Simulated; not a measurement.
# 3-layer honeycomb GeSe (AB) in a perpendicular field, part 3 of 3

What dipole does a perpendicular field induce in the 3-layer honeycomb GeSe (AB), and does the gap follow? A positive field points along +c.

Plane-wave DFT, PBE-D3(BJ), built-in PAW (set soft_1); PAW set soft_1 (the session's first sound run).

So far, gap along the path (eV): step 3 (atoms held, field 0) 0.412; step 5 (field -0.1 V/Å) 0.325; step 6 (field 0.2 V/Å) 0.562; step 7 (field -0.2 V/Å) 0.241; step 8 (field 0.35 V/Å) 0.643.

### 9. Response, atoms held

This step: plane-wave DFT, PBE-D3(BJ), built-in PAW (set soft_1); response to a field along the normal, atoms held; PAW set soft_1.

The dipoles give the slope, and the difference of two potentials shows where the field is screened.

This step gave:

* equivalent conductor thickness p/(ε₀AE): 12.28 Å
* distance between the outer atoms: 10.85 Å

The dipole of the cell by applied field:

```tsv
applied field (V/Å)	dipole of the cell (e·Å)
-0.200	-0.0660
-0.100	0.0140
0.000	0.0931
0.100	0.172
0.200	0.250
0.350	0.367
```

Local field over the applied field, running mean. From the potentials at -0.1 and 0.1 V/Å; running mean over 2.5 Å. Local field over applied field against z:

z (Å), local field over applied field and a bar:
```
        5      0.994 ##############################
        6      0.958 #############################
        7      0.787 ########################
        8      0.449 #############
        9      0.129 ###
       10      0.032 
       11      0.092 ##
       12      0.123 ###
       13      0.070 ##
       14      0.017 
       15      0.100 ###
       16      0.271 ########
       17      0.300 #########
       18      0.146 ####
       19      0.025 
       20      0.117 ###
       21      0.422 ############
       22      0.760 #######################
       23      0.945 #############################
       24      0.991 ##############################
```

Electrons, planar mean, per unit field. Table of induced electron density by z:

z (Å), induced electron density (e/Å³ per V/Å) and a bar from the least value:
```
      4.5    0.00001 ###############
      5.0    0.00003 ###############
      5.5    0.00008 ###############
      6.0    0.00020 ################
      6.5    0.00051 #################
      7.0    0.00123 ####################
      7.5    0.00252 ##########################
      8.0    0.00341 ##############################
      8.5    0.00186 #######################
      9.0    0.00102 ###################
      9.5    0.00050 #################
     10.0   -0.00038 #############
     10.5   -0.00076 ###########
     11.0   -0.00049 #############
     11.5   -0.00086 ###########
     12.0    0.00018 ################
     12.5    0.00099 ###################
     13.0    0.00082 ##################
     13.5    0.00036 ################
     14.0   -0.00017 ##############
     14.5   -0.00034 #############
     15.0   -0.00044 #############
     15.5   -0.00176 #######
     16.0   -0.00195 ######
     16.5   -0.00058 ############
     17.0    0.00117 ####################
     17.5    0.00227 #########################
     18.0    0.00123 ####################
     18.5    0.00055 #################
     19.0    0.00003 ###############
     19.5   -0.00037 #############
     20.0   -0.00079 ###########
     20.5   -0.00176 #######
     21.0   -0.00329 
     21.5   -0.00256 ###
     22.0   -0.00138 #########
     22.5   -0.00064 ############
     23.0   -0.00028 #############
     23.5   -0.00011 ##############
     24.0   -0.00004 ###############
     24.5   -0.00002 ###############
```

The smaller of the gaps on the path and on the k-mesh, counted as 0 under 0.03 eV. The gap by applied field:

```tsv
applied field (V/Å)	gap (eV)
-0.200	0.241
-0.100	0.325
0.000	0.412
0.100	0.493
0.200	0.562
0.350	0.643
```

By hand: between -0.1 and 0.1 V/Å the dipole changes by 0.1577 e·Å, a slope of 0.7884 e·Å²/V. A perfect conductor of thickness t has p = ε₀AEt, so t = 180.95 × 0.7884 / 11.622 = 12.28 Å (e/ε₀ = 180.95 V·Å, A in Å²).

The induced dipole is that of a conductor 12.28 Å thick.

### 10. The same run with other settings: hamiltonian.dispersion = "d3bjatm"

This step: plane-wave DFT, PBE-D3(BJ), built-in PAW (set soft_1), but for the change named below.

A run with a changed input: it repeats the earlier run at 0.1 V/Å with hamiltonian.dispersion from d3bj to d3bjatm.

The input, input.yaml:

```yaml
crystal:
  lattice:
    - [3.6632447125, 0.0, 0.0]
    - [-1.8316223563, 3.1724629813, 0.0]
    - [0.0, 0.0, 28.8524655026]
  atoms:
    - { symbol: Se, position: [0.6666666667, 0.3333333333, 0.3119317481] }
    - { symbol: Ge, position: [0.3333333333, 0.6666666667, 0.3615901255] }
    - { symbol: Se, position: [0.0, 0.0, 0.4598131541] }
    - { symbol: Ge, position: [0.6666666667, 0.3333333333, 0.5097868819] }
    - { symbol: Se, position: [0.6666666667, 0.3333333333, 0.6379257521] }
    - { symbol: Ge, position: [0.3333333333, 0.6666666667, 0.6880682519] }
kpoints:
  mp_grid: { grid: [18, 18, 1] }
  band_path:
    path: [[0, 0, 0], [0.5, 0, 0], [0.33333333, 0.33333333, 0], [0, 0, 0]]
    npoints: 16
hamiltonian:
  xc: pbe
  dispersion: d3bjatm
  pseudopotentials: { kind: paw, paw: { folder: soft_1 } }
scf:
  occupations: { method: fermi_dirac, width: 0.02585 }
  convergence: { dr2_threshold: 1.0e-10 }
efield:
  axis: 3
  dipole_correction: true
  ramp_position: 0.9619
  ramp_width: 0.0762
  amplitude: 0.1
output:
  write_potential: true
  write_density: true
  volumetric_format: npy
```

Started as:

```sh
dft run input.yaml --threads 4 --pin off --max-ram 6144MiB --backend cpu --events-out ev --progress --plain --runs-dir out
```

Numbers of over 12 decimals in the logs are rounded to 6 here.

What it wrote:

```text
[...]
Crystal: 6 atoms, lattice volume = 335.309 Å³
Basis set: ecut = 420 eV, 6505 PW (Γ)
Bands: 54, of which v1, the nominal top of the filled ones, is band 45 counted from 1 (44 counted from 0)
Symmetry: 6 space group operations
[...]
k-points: 37 of 324 (time reversal used)
[...]
SCF iter  16: F=-29294.833705 eV  HF=-29294.833705 eV  |F-HF|=6.55e-11  |Δ(HF+E_count)|=  2.18e-10  Δρ=1.07e-7  dr2=8.70e-11  ethr=1.00e-12  p=0.172 e·Å  D=9.26e-2 V/Å  ΔV_dip=-2.67 eV  dr2_dipole=3.71e-12  V_vac-E_F(+/−)=4.26/4.33 eV  ⟨swp⟩=10.8  Hψ=7295  notcnv=0
SCF 1 converged in 16 iterations: F = -29294.833705 eV  dr2 = 8.70e-11
[...]
SCF converged after 16 iterations
Free energy (F): -29294.833705 eV
[...]
Internal energy: -29294.833703 eV  (E = F + TS)
E sigma→0 (E₀):  -29294.833704 eV
Entropy (-TS):   -0.000002 eV (-0.000 meV/atom)
Fermi energy:    1.213448 eV
Dipole field:    D = 0.092635 V/Å  (p = 0.171657 e·Å, saw-weighted, corrected)
Work function:   not extracted (applied field tilts the vacuum); planar V_es + V_field profile in the machine report
[...]
--- Band table (eV; the first three rows and the last of 37) ---
  k-point 0: bands = [... 41 lower, -0.5254, 0.0525, 0.0525, 0.8004, 1.7842, 2.3645, 3.3910, 3.8955, ... 5 higher]
  k-point 1: bands = [... 41 lower, -0.4795, -0.2995, -0.0083, 0.9004, 2.0288, 2.5820, 3.4813, 3.7962, ... 5 higher]
  k-point 2: bands = [... 41 lower, -0.7559, -0.4158, -0.1728, 0.9491, 2.3754, 2.7936, 3.5850, 3.7212, ... 5 higher]
  k-point 36: bands = [... 41 lower, -1.9970, -1.6425, -1.2219, -0.8825, 1.7868, 2.1954, 2.6398, 3.6152, ... 5 higher]
```

Elapsed: 39 s, on 4 threads of Arm Neoverse V1, shared host; peak memory 1.1 GiB; 2.6 min of CPU time.

Numbers from this step:

| Item | Value |
| --- | --- |
| dipole along the normal | 0.1717 e·Å |
| gap along the path | 0.4933 eV |
| smallest direct gap along the path | 0.9838 eV |
| gap, the smaller of path and mesh | 0.4933 eV |

The electronic bands at the labelled points (eV, zero at the Fermi level of the run, which the smearing sets inside the gap):

```tsv
point	band 42	band 43	band 44	band 45	band 46	band 47	band 48	band 49
Γ	-1.74	-1.16	-1.16	-0.41	0.57	1.15	2.18	2.68
halfway	-2.35	-1.98	-1.62	-0.79	0.53	1.06	1.82	2.83
M	-3.09	-2.81	-2.58	-1.71	0.47	0.62	1.73	1.95
halfway	-3.29	-2.85	-2.54	-1.71	0.89	1.02	2.05	2.36
K	-3.21	-2.86	-2.44	-2.10	0.57	0.98	1.43	2.40
halfway	-2.84	-2.27	-1.57	-0.78	1.12	1.51	2.31	2.49
Γ	-1.74	-1.16	-1.16	-0.41	0.57	1.15	2.18	2.68
```

```tsv
quantity	this run	earlier run	difference
dipole along the normal (e·Å)	0.1717	0.1717	0
gap along the path (eV)	0.4933	0.4933	0
smallest direct gap along the path (eV)	0.9838	0.9838	0
```

Nothing in the table moves by 0.01 in its unit (for the dipole 0.5 % and 5e-5 e·Å).

### 11. Varying the input

This step: plane-wave DFT, PBE-D3(BJ), built-in PAW (set soft_1).

Another changed input: it repeats the earlier run at 0.1 V/Å with scf.occupations.width from 0.02585 removed and scf.occupations.method from fermi_dirac to tetrahedron.

input.yaml, as its differences from that of step 10:

```diff
@@ -19,6 +19,6 @@
   xc: pbe
-  dispersion: d3bjatm
+  dispersion: d3bj
   pseudopotentials: { kind: paw, paw: { folder: soft_1 } }
 scf:
-  occupations: { method: fermi_dirac, width: 0.02585 }
+  occupations: { method: tetrahedron }
   convergence: { dr2_threshold: 1.0e-10 }
```

What it wrote:

```text
[...]
Crystal: 6 atoms, lattice volume = 335.309 Å³
Basis set: ecut = 420 eV, 6505 PW (Γ)
Bands: 54, of which v1, the nominal top of the filled ones, is band 45 counted from 1 (44 counted from 0)
Symmetry: 6 space group operations
[...]
k-points: 37 of 324 (time reversal used)
[...]
SCF iter  18: F=-29294.884692 eV  HF=-29294.884692 eV  |F-HF|=9.46e-11  |Δ(HF+E_count)|=  3.27e-11  Δρ=3.98e-8  dr2=2.88e-11  ethr=1.00e-12  p=0.172 e·Å  D=9.26e-2 V/Å  ΔV_dip=-2.67 eV  dr2_dipole=9.79e-13  V_vac-E_F(+/−)=4.52/4.59 eV  ⟨swp⟩=1.0  Hψ=4263  notcnv=0
SCF 1 converged in 18 iterations: F = -29294.884692 eV  dr2 = 2.88e-11
[...]
SCF converged after 18 iterations
Stability not checked: this state was not tested for a lower state beside it, because cold or Methfessel-Paxton smearing, or corrected tetrahedra, fill the levels in a way that the test cannot read (fill_not_monotonic; see scf.lower_state_search)
an eigenvalue changed by more than its tolerance at an iteration that met the thresholds in force, so the SCF went on 1 time: the last check found none over its tolerance
Free energy (F): -29294.884692 eV
[...]
Internal energy: -29294.884692 eV  (E = F + TS)
E sigma→0 (E₀):  -29294.884692 eV
Fermi energy:    0.956617 eV
Dipole field:    D = 0.092640 V/Å  (p = 0.171665 e·Å, saw-weighted, corrected)
Work function:   not extracted (applied field tilts the vacuum); planar V_es + V_field profile in the machine report
[...]
--- Band table (eV; the first three rows and the last of 37) ---
  k-point 0: bands = [... 41 lower, -0.5254, 0.0525, 0.0525, 0.8004, 1.7842, 2.3645, 3.3911, 3.8955, ... 5 higher]
  k-point 1: bands = [... 41 lower, -0.4795, -0.2995, -0.0082, 0.9004, 2.0288, 2.5820, 3.4813, 3.7962, ... 5 higher]
  k-point 2: bands = [... 41 lower, -0.7559, -0.4158, -0.1727, 0.9491, 2.3754, 2.7936, 3.5850, 3.7211, ... 5 higher]
  k-point 36: bands = [... 41 lower, -1.9970, -1.6425, -1.2219, -0.8825, 1.7868, 2.1955, 2.6399, 3.6152, ... 5 higher]
```

Elapsed: 40 s, on 4 threads; peak memory 1.1 GiB.

This step gave:

```
gap on the k-mesh                 : 0.5093 eV
gap along the path                : 0.4932 eV
gap, the smaller of path and mesh : 0.4932 eV
```

The electronic bands at the labelled points (eV, zero at the Fermi level):

```tsv
point	band 42	band 43	band 44	band 45	band 46	band 47	band 48	band 49
Γ	-1.48	-0.90	-0.90	-0.16	0.83	1.41	2.43	2.94
halfway	-2.09	-1.73	-1.37	-0.54	0.79	1.32	2.07	3.09
M	-2.84	-2.55	-2.32	-1.45	0.72	0.87	1.99	2.21
halfway	-3.04	-2.59	-2.29	-1.45	1.14	1.28	2.30	2.61
K	-2.95	-2.60	-2.18	-1.84	0.83	1.24	1.68	2.66
halfway	-2.59	-2.01	-1.32	-0.52	1.37	1.77	2.57	2.75
Γ	-1.48	-0.90	-0.90	-0.16	0.83	1.41	2.43	2.94
```

```tsv
quantity	this run	earlier run	difference
dipole along the normal (e·Å)	0.1717	0.1717	8.6e-6
gap along the path (eV)	0.4932	0.4933	-2.5e-5
smallest direct gap along the path (eV)	0.9838	0.9838	-3.2e-5
```

Nothing in the table moves by 0.01 in its unit (for the dipole 0.5 % and 5e-5 e·Å). The run took 18 SCF cycles against 16.

The path shows an indirect gap of 0.49 eV (valence top between K and Γ, conduction bottom between Γ and M). The least direct gap is 0.98 eV.

### 12. Results

* gap without field: 0.412 eV
* ionisation energy, upper face: 3.82 eV
* electron affinity, upper face: 3.41 eV
* step between the vacuum levels: -1.45 eV
* equivalent conductor thickness, atoms held: 12.3 Å

**Reading.** The induced dipole equals that of a perfect conductor 12.28 Å thick, while the outer atoms lie 10.85 Å apart; an out-of-plane ε follows only once a thickness t is chosen, by 1 − 1/ε = 12.28 Å / t. The two faces differ: the vacuum level above lies 1.45 eV lower than the one below. The gap goes from 0.41 eV to 0.64 eV at 0.35 V/Å. With the field reversed the gap is 0.24 eV at -0.2 V/Å. Semilocal functionals give gaps that are too small, and excitons are not included. Spin-orbit coupling is left out.

[Logs are printed without paths, hosts, clocks, repeated set-up lines and the standing remarks that a program may print on its own settings, such as how far it seeks lower states.]

[Hosts, paths, dates, database ids (printed as entryN), source tags and the programs' standing remarks are cut or masked in the printed files.]

[Maps of the electrostatic potential energy from the program leave out the sawtooth potential of an applied field or a dipole correction, so their vacuum need not be flat; planar profiles and work functions include it.]
